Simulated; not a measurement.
# The stack of 1T-SnS2 under 1T-PbBr2, shifted by two thirds of the diagonal under a gate

How does the stack of 1T-SnS2 under 1T-PbBr2, shifted by two thirds of the diagonal take up charge from its gate?

Method: plane-wave DFT, r2SCAN-D4, built-in PAW.

Most raw output is cut from this account.

**1. Starting point**

The cell holds 6 atoms: 2 S, 1 Sn, 2 Br and 1 Pb. Cell: a = 3.662 Å, b = 3.662 Å, c = 47.024 Å, α = 90.0°, β = 90.0°, γ = 120.0°. Regions: layer 1: 1T-SnS2, 3 atoms (2 S and 1 Sn); layer 2: 1T-PbBr2, 3 atoms (2 Br and 1 Pb). Vacuum lies along c.

**2. Relaxation**

The starting cell is a guess, so the in-plane lattice and the atoms are relaxed first, with the slab cut off from its images along the normal.

Input file input.yaml:

```yaml
crystal:
  lattice:
    - [3.662421, 0.0, 0.0]
    - [-1.8312105, 3.1717496254, 0.0]
    - [0.0, 0.0, 47.024264777]
  atoms:
    - { symbol: S, position: [0.6666666667, 0.3333333333, 0.4146795297] }
    - { symbol: Sn, position: [0.0, 0.0, 0.433979851] }
    - { symbol: S, position: [0.3333333333, 0.6666666667, 0.4532801723] }
    - { symbol: Br, position: [0.3333333333, 0.6666666667, 0.5192035847] }
    - { symbol: Pb, position: [0.6666666667, 0.3333333333, 0.5522620276] }
    - { symbol: Br, position: [0.0, 0.0, 0.5853204703] }
  periodic: [true, true, false]
kpoints:
  mp_grid: { grid: [12, 12, 1] }
hamiltonian:
  xc: r2scan
  dispersion: d4
scf:
  occupations: { method: fermi_dirac, width: 0.05 }
  convergence: { dr2_threshold: 1.0e-09 }
relax:
  f_tol: 0.004
  max_steps: 90
  cell: {}
output:
  write_potential: true
  write_density: true
  volumetric_format: npy
```

Command:

```console
$ dft run input.yaml --threads 8 --pin off --max-ram 12288MiB --backend cpu --events-out ev --progress --plain --runs-dir out
```

Elapsed: 2.5 min, on 8 threads of Arm Neoverse V2, shared host; peak memory 2.7 GiB; 19 min of CPU time.

Relaxation path:

| step | energy less that of the first step (eV) | largest force component (eV/Å) | volume (Å³) |
| --- | --- | --- | --- |
| 1 | 0.0000 | 6.8555 | 546.25 |
| 2 | -3.8645 | 3.8963 | 566.60 |
| 3 | -5.1641 | 2.1725 | 578.52 |
| 4 | -5.9866 | 1.1314 | 592.37 |
| 5 | -6.4489 | 0.4421 | 603.58 |
| 6 | -6.6513 | 0.3318 | 608.17 |
| 7 | -6.7412 | 0.0819 | 607.29 |
| 8 | -6.7524 | 0.0567 | 606.72 |
| 9 | -6.7528 | 0.0037 | 605.62 |
| 10 | -6.7529 | 0.0012 | 605.26 |
| 11* | -6.7549 | 0.0010 | 605.26 |

Relaxation steps marked * repeat the geometry before them on a plane-wave basis chosen anew for their cell, so energy and pressure can jump there.

The run keeps the 6 symmetry operations that it works with, so distortions that break them were not tested.

| cell as run | before | after | change |
| --- | --- | --- | --- |
| a (Å) | 3.662 | 3.855 | +5.3 % |
| b (Å) | 3.662 | 3.855 | +5.3 % |

The atoms that moved most (Å, along periodic axes as changes of fractional coordinates times the final cell, across vacuum about the mean position):

| atom | dx | dy | dz | length |
| --- | --- | --- | --- | --- |
| S1 | 0.000 | 0.000 | -1.281 | 1.281 |
| Br6 | 0.000 | 0.000 | 1.230 | 1.230 |
| Pb5 | 0.000 | 0.000 | 0.795 | 0.795 |
| Sn2 | 0.000 | 0.000 | -0.795 | 0.795 |
| Br4 | 0.000 | 0.000 | 0.359 | 0.359 |
| S3 | 0.000 | 0.000 | -0.308 | 0.308 |

Final coordinates:

```xyz
6
Lattice="3.8552 0.0000 0.0000 -1.9276 3.3387 0.0000 0.0000 0.0000 47.0243" Properties=species:S:1:pos:R:3
S     1.9276    1.1129   18.2186
Sn    0.0000    0.0000   19.6129
S     0.0000    2.2258   21.0067
Br    0.0000    2.2258   24.7743
Pb    1.9276    1.1129   26.7647
Br    0.0000    0.0000   28.7546
```

The lattice constant a goes from 3.662 to 3.855 Å.

**3. Gated layer, added electrons 0**

The slab is cut off from its images along the normal. A charged sheet stands for each gate, the layer takes the opposite charge, and a barrier ahead of the sheet keeps electrons from leaking to it. The uncharged case sets the zero; a dense mesh is needed because few carriers fill a small part of the zone.

The cell differs from the one that the last finished run ended in (c 47.024 → 48.536 Å).

Input file input.yaml:

```yaml
crystal:
  lattice:
    - [3.8551692071, 0.0, 0.0]
    - [-1.9275846036, 3.3386744692, 0.0]
    - [0.0, 0.0, 48.5360081257]
  atoms:
    - { symbol: S, position: [0.6666666667, 0.3333333333, 0.391461942] }
    - { symbol: Sn, position: [0.0, 0.0, 0.4201879896] }
    - { symbol: S, position: [0.3333333333, 0.6666666667, 0.4489064252] }
    - { symbol: Br, position: [0.3333333333, 0.6666666667, 0.5265307075] }
    - { symbol: Pb, position: [0.6666666667, 0.3333333333, 0.5675392298] }
    - { symbol: Br, position: [0.0, 0.0, 0.608538058] }
  periodic: [true, true, false]
  symmetry: { detect: true }
kpoints:
  mp_grid: { grid: [36, 36, 1] }
  band_path:
    path: [[0, 0, 0], [0.5, 0, 0], [0.33333333, 0.33333333, 0], [0, 0, 0]]
    npoints: 16
hamiltonian:
  xc: r2scan
  dispersion: d4
scf:
  occupations: { method: fermi_dirac, width: 0.05 }
  convergence: { dr2_threshold: 1.0e-10 }
output:
  forces: true
  eigenvalues: true
  dos: { projected: true, e_range: [-3, 3], de: 0.01 }
  write_potential: true
  write_density: true
  volumetric_format: npy
  elf: true
external_charges:
  - { charge: 0, barrier: 10, axis: 3, height: 32.036, sigma: 0.25 }
```

Run time: 2.4 min. Hardware: 8 threads; peak memory 4.1 GiB.

Numbers from this step:

| Quantity | Value |
| --- | --- |
| gap along the path | 1.344 eV |
| smallest direct gap along the path | 1.864 eV |
| gap, the smaller of path and mesh | 1.341 eV |
| potential beyond the upper barrier and gate, less the barrier, from the Fermi level | 5.928 eV |

Running mean over a fixed 2.6 Å (it still follows the layers) of the planar mean; beyond a gate it holds the 10 eV model barrier. The electron's electrostatic potential energy less the Fermi level by z:

z (Å), electron's electrostatic potential energy less the Fermi level (eV) and a bar from the least value:
```
        4        6.0 ################
        5        6.0 ################
        6        6.0 ################
        7        6.0 ################
        8        6.0 ################
        9        6.0 ################
       10        6.0 ################
       11        6.0 ################
       12        6.0 ################
       13        6.0 ################
       14        6.0 ################
       15        6.0 ################
       16        6.0 ################
       17        5.5 ################
       18        2.1 ###########
       19       -1.8 #####
       20       -3.9 ##
       21       -3.6 ###
       22       -1.2 ######
       23        2.9 ############
       24        3.8 #############
       25       -0.5 #######
       26       -4.0 ##
       27       -5.7 
       28       -5.5 
       29       -4.5 ##
       30       -0.7 #######
       31        4.6 ##############
       32       10.7 #######################
       33       14.6 ############################
       34       15.9 ##############################
       35       15.9 ##############################
       36       15.9 ##############################
       37       15.9 ##############################
       38       15.9 ##############################
       39       15.9 ##############################
       40       15.9 ##############################
       41       15.9 ##############################
       42       15.9 ##############################
       43       15.9 ##############################
       44       15.9 ##############################
```

The density of states has structure finer than the step of the table below, so its rows give means over 0.1 eV, whole bins alone (the curve runs from -3 to 2.62 eV). Peaks (eV: height): -2.91: 18.5, -2.70: 13.8, -2.64: 18.3, -1.68: 10.1, -1.48: 15.6, -1.39: 12.3, -1.29: 12.9.

Density of states against energy, zero at the Fermi level of the run, which the smearing sets inside the gap; means over each step:

| energy (eV) | density of states (states/eV a cell) |
| --- | --- |
| -2.9 | 8.45 |
| -2.8 | 6.18 |
| -2.7 | 10.4 |
| -2.6 | 8.34 |
| -2.5 | 4.86 |
| -2.4 | 4.46 |
| -2.3 | 4.17 |
| -2.2 | 4.07 |
| -2.1 | 4.14 |
| -2.0 | 4.63 |
| -1.9 | 5.97 |
| -1.8 | 6.93 |
| -1.7 | 8.66 |
| -1.6 | 6.98 |
| -1.5 | 10.8 |
| -1.4 | 10.1 |
| -1.3 | 10.2 |
| -1.2 | 3.69 |
| -1.1 | 2.12 |
| -1.0 | 1.57 |
| -0.9 | 1.69 |
| -0.8 | 2.24 |
| -0.7 | 1.73 |
| -0.6 | 0 |
| -0.5 | 0 |
| -0.4 | 0 |
| -0.3 | 0 |
| -0.2 | 0 |
| -0.1 | 0 |
| 0.0 | 0 |
| 0.1 | 0 |
| 0.2 | 0 |
| 0.3 | 0 |
| 0.4 | 0 |
| 0.5 | 0 |
| 0.6 | 0.122 |
| 0.7 | 0.830 |
| 0.8 | 0.865 |
| 0.9 | 0.971 |
| 1.0 | 1.16 |
| 1.1 | 1.27 |
| 1.2 | 1.43 |
| 1.3 | 1.67 |
| 1.4 | 2.10 |
| 1.5 | 3.28 |
| 1.6 | 3.97 |
| 1.7 | 1.48 |
| 1.8 | 0.860 |
| 1.9 | 0 |
| 2.0 | 0 |
| 2.1 | 1.38 |
| 2.2 | 1.97 |
| 2.3 | 2.12 |
| 2.4 | 2.34 |
| 2.5 | 2.99 |

Projected DOS per atom over height of the atomic layer and energy from the Fermi level. Layers: S Sn S Br Pb Br from below.

Values in states/eV, 22 rows by 6 columns, each cell a mean:
```
0.01 0.02 0.01 0.46 1.51 0.46
0.00 0.01 0.00 0.41 1.16 0.41
0.00 0.00 0.00 0.08 0.22 0.08
0.43 0.51 0.43 0.00 0.00 0.00
0.88 1.16 0.89 0.00 0.00 0.00
0.43 0.58 0.43 0.00 0.00 0.00
0.30 0.42 0.31 0.00 0.00 0.00
0.19 0.25 0.19 0.00 0.00 0.00
0.00 0.00 0.00 0.00 0.00 0.00
0.00 0.00 0.00 0.00 0.00 0.00
0.00 0.00 0.00 0.00 0.00 0.00
0.00 0.00 0.00 0.00 0.00 0.00
0.00 0.00 0.00 0.00 0.00 0.00
0.08 0.00 0.09 0.87 0.41 0.82
0.34 0.00 0.38 0.58 0.28 0.53
3.25 0.04 3.32 1.04 0.44 1.04
2.80 0.06 2.71 1.32 0.32 1.37
1.36 0.07 1.32 1.76 0.13 1.79
0.39 0.11 0.37 1.57 0.13 1.60
0.50 0.16 0.47 1.50 0.17 1.51
1.00 0.31 0.81 2.81 0.35 2.80
1.06 0.42 1.14 1.85 0.29 2.06
```
Columns: height of the atomic layer (Å) from 19 to 29.5 (not evenly spaced); rows upwards: energy from the Fermi level (eV) from -2.98 to 2.62.

Electronic bands along the path, in eV, zero at the Fermi level of the run, which the smearing sets inside the gap:

| point | band 24 | band 25 | band 26 | band 27 | band 28 | band 29 | band 30 | band 31 |
| --- | --- | --- | --- | --- | --- | --- | --- | --- |
| Γ | -1.60 | -1.52 | -1.52 | -0.96 | 0.91 | 2.60 | 3.17 | 4.22 |
| halfway | -1.74 | -1.42 | -1.39 | -0.93 | 1.38 | 2.81 | 3.85 | 4.37 |
| M | -1.94 | -1.78 | -1.49 | -1.38 | 0.63 | 2.07 | 3.97 | 4.14 |
| halfway | -2.44 | -1.68 | -1.50 | -1.29 | 1.35 | 2.29 | 3.37 | 4.60 |
| K | -2.70 | -1.54 | -1.48 | -1.44 | 1.83 | 2.64 | 2.64 | 4.92 |
| halfway | -2.14 | -1.87 | -1.28 | -0.89 | 1.64 | 2.88 | 3.88 | 4.39 |
| Γ | -1.60 | -1.52 | -1.52 | -0.96 | 0.91 | 2.60 | 3.17 | 4.22 |

Force by atom:

| atom | x (eV/Å) | y (eV/Å) | z (eV/Å) | size |
| --- | --- | --- | --- | --- |
| S1 | 0.0000 | 0.0000 | 0.0000 | 0.0000 |
| Sn2 | 0.0000 | 0.0000 | -0.0010 | 0.0010 |
| S3 | 0.0000 | 0.0000 | 0.0009 | 0.0009 |
| Br4 | 0.0000 | 0.0000 | 0.0008 | 0.0008 |
| Pb5 | 0.0000 | 0.0000 | -0.0071 | 0.0071 |
| Br6 | 0.0000 | 0.0000 | -0.0915 | 0.0915 |

ELF in the ca plane at fractional y = 0.000, with atoms of Sn and Br within 0.2 Å of it. It is the smooth field of the valence electrons, not physical close to the nuclei.

Values, 6 rows by 16 columns, each cell a mean:
```
0.00 0.00 0.03 0.18 0.15 0.17 0.15 0.02 0.01 0.05 0.06 0.04 0.32 0.64 0.61 0.64
0.00 0.04 0.26 0.47 0.28 0.31 0.45 0.17 0.06 0.46 0.42 0.16 0.21 0.65 0.79 0.40
0.00 0.14 0.58 0.69 0.30 0.39 0.70 0.39 0.14 0.74 0.66 0.26 0.31 0.14 0.17 0.04
0.00 0.11 0.52 0.66 0.31 0.38 0.66 0.35 0.13 0.70 0.62 0.24 0.28 0.26 0.36 0.12
0.00 0.02 0.15 0.35 0.24 0.27 0.33 0.10 0.03 0.30 0.29 0.11 0.22 0.75 0.83 0.51
0.00 0.00 0.02 0.16 0.11 0.14 0.12 0.01 0.00 0.02 0.03 0.03 0.36 0.54 0.47 0.66
```
Columns run along c (16.0 Å, from fractional 0.32 to 0.65 of the cell), rows up along a (3.9 Å). Atoms in or near the plane, at fractional coordinates: Sn at (0.42, 0.00), Br at (0.61, 0.00).

Valence density in the ca plane at fractional y = 0.000, with atoms of Sn and Br within 0.2 Å of it. It is the smooth field of the valence electrons, not physical close to the nuclei.

Ten steps, logarithmic in the rise over the least value, from '0' (0 e/Å³) to '9' (14 e/Å³), each cell a mean:
```
00000000000000000000125898521000000000000000
00000000000000000000113565321000000000000000
00000000000000000001112222221100000001111111
00000000000000000011222111222110000011222112
00000000000000000012222111122210000012222222
00000000000000000011222111122110000012222122
00000000000000000001122222221100000011111111
00000000000000000000112343211000000000110001
00000000000000000000124677421000000000000000
00000000000000000000125898521000000000000000
```
Columns run along c (16.0 Å, from fractional 0.24 to 0.57 of the cell), rows up along a (3.9 Å). Atoms in or near the plane, at fractional coordinates: Sn at (0.42, 0.00).

Electrostatic potential energy in the ca plane at fractional y = 0.000, with atoms of Sn and Br within 0.2 Å of it. With pseudopotentials it is smooth inside the atoms' cores, unlike the true potential.

Ten even steps from '0' (-34 eV) to '9' (10 eV), each cell a mean:
```
76525993356777777777777766663000046778999999
76632322467777777777777666665200267778999999
76654335667777777777776666666655677778999999
76666666666777777776666655566777777778999999
66666666666777777766666554456777777778999999
66666666666777777766666554556777777778999999
76665556666777777777666655566666777778999999
76653223567777777777777666666522567778999999
76523762367777777777777666664000057778999999
76427994256777777777777766663000036778999999
```
Columns run along c (16.0 Å, from fractional 0.38 to 0.71 of the cell; values clipped at the 3rd and 97th percentile), rows up along a (3.9 Å). Atoms in or near the plane, at fractional coordinates: Sn at (0.42, 0.00), Br at (0.61, 0.00).

The gap, the smaller of path and mesh, is 1.341 eV.

**4. Gated layer, added electrons 3×10¹³ per cm²**

input.yaml, the sections that differ from step 3:

```yaml
total_charge: -0.038613
kpoints:
  mp_grid: { grid: [36, 36, 1] }
output:
  forces: true
  eigenvalues: true
  write_potential: true
  write_density: true
  volumetric_format: npy
external_charges:
  - { charge: 0, barrier: 10, axis: 3, height: 32.036, sigma: 0.25 }
  - { charge: 0.038613, axis: 3, height: 33.536, sigma: 0.33 }
# crystal, hamiltonian, scf: as in step 3
```

The job ended after 2.3 min (8 threads; peak memory 4.2 GiB).

Numbers from this step:

| Quantity | Value |
| --- | --- |
| energy at zero smearing | -25361.4180 eV |
| potential beyond the upper barrier and gate, less the barrier, from the Fermi level | 2.511 eV |

Force by atom:

| atom | x (eV/Å) | y (eV/Å) | z (eV/Å) | size |
| --- | --- | --- | --- | --- |
| S1 | 0.000 | 0.000 | 0.013 | 0.013 |
| Sn2 | 0.000 | 0.000 | -0.092 | 0.092 |
| S3 | 0.000 | 0.000 | 0.095 | 0.095 |
| Br4 | 0.000 | 0.000 | 0.108 | 0.108 |
| Pb5 | 0.000 | 0.000 | -0.271 | 0.271 |
| Br6 | 0.000 | 0.000 | 0.045 | 0.045 |

Against the uncharged case this takes +3.42 V.

**5. Gated layer, added electrons -3×10¹³ per cm²**

input.yaml: that of step 4 with these lines changed.

```diff
@@ -14,3 +14,3 @@
   symmetry: { detect: true }
-total_charge: -0.038613
+total_charge: 0.038613
 kpoints:
@@ -31,2 +31,2 @@
   - { charge: 0, barrier: 10, axis: 3, height: 32.036, sigma: 0.25 }
-  - { charge: 0.038613, axis: 3, height: 33.536, sigma: 0.33 }
+  - { charge: -0.038613, axis: 3, height: 33.536, sigma: 0.33 }
```

The job ended after 2.3 min (8 threads; peak memory 4.1 GiB; 18 min of CPU time).

Against the uncharged case this takes -2.36 V.

**6. Gated layer, added electrons 8×10¹³ per cm²**

input.yaml: that of step 5 with these lines changed.

```diff
@@ -14,3 +14,3 @@
   symmetry: { detect: true }
-total_charge: 0.038613
+total_charge: -0.102969
 kpoints:
@@ -31,2 +31,2 @@
   - { charge: 0, barrier: 10, axis: 3, height: 32.036, sigma: 0.25 }
-  - { charge: -0.038613, axis: 3, height: 33.536, sigma: 0.33 }
+  - { charge: 0.102969, axis: 3, height: 33.536, sigma: 0.33 }
```

The job ended after 2.5 min (8 threads; peak memory 4.2 GiB; 20 min of CPU time).

Against the uncharged case this takes +6.64 V.

**7. Gated layer, added electrons -8×10¹³ per cm²**

input.yaml: that of step 6 with these lines changed.

```diff
@@ -14,3 +14,3 @@
   symmetry: { detect: true }
-total_charge: -0.102969
+total_charge: 0.102969
 kpoints:
@@ -31,2 +31,2 @@
   - { charge: 0, barrier: 10, axis: 3, height: 32.036, sigma: 0.25 }
-  - { charge: 0.102969, axis: 3, height: 33.536, sigma: 0.33 }
+  - { charge: -0.102969, axis: 3, height: 33.536, sigma: 0.33 }
```

Run time: 2.7 min. Hardware: 8 threads; peak memory 4.1 GiB; 21 min of CPU time.

Against the uncharged case this takes -5.31 V.

**8. Gated layer, added electrons 15×10¹³ per cm²**

input.yaml, the sections that differ from step 7:

```yaml
total_charge: -0.193067
kpoints:
  mp_grid: { grid: [36, 36, 1] }
  band_path:
    path: [[0, 0, 0], [0.5, 0, 0], [0.33333333, 0.33333333, 0], [0, 0, 0]]
    npoints: 16
output:
  forces: true
  eigenvalues: true
  dos: { projected: true, e_range: [-3, 3], de: 0.01 }
  write_potential: true
  write_density: true
  volumetric_format: npy
  elf: true
external_charges:
  - { charge: 0, barrier: 10, axis: 3, height: 32.036, sigma: 0.25 }
  - { charge: 0.193067, axis: 3, height: 33.536, sigma: 0.33 }
# crystal, hamiltonian, scf: as in step 7
```

Wall time 4.4 min (8 threads); peak memory 4.2 GiB.

Against the uncharged case this takes +10.53 V.

[end of part 1 of 2]

[Logs are printed without paths, hosts, clocks, repeated set-up lines and the standing remarks that a program may print on its own settings, such as how far it seeks lower states.]

[Hosts, paths, dates, database ids (printed as entryN), source tags and the programs' standing remarks are cut or masked in the printed files.]

[Maps of the electrostatic potential energy from the program leave out the sawtooth potential of an applied field or a dipole correction, so their vacuum need not be flat; planar profiles and work functions include it.]
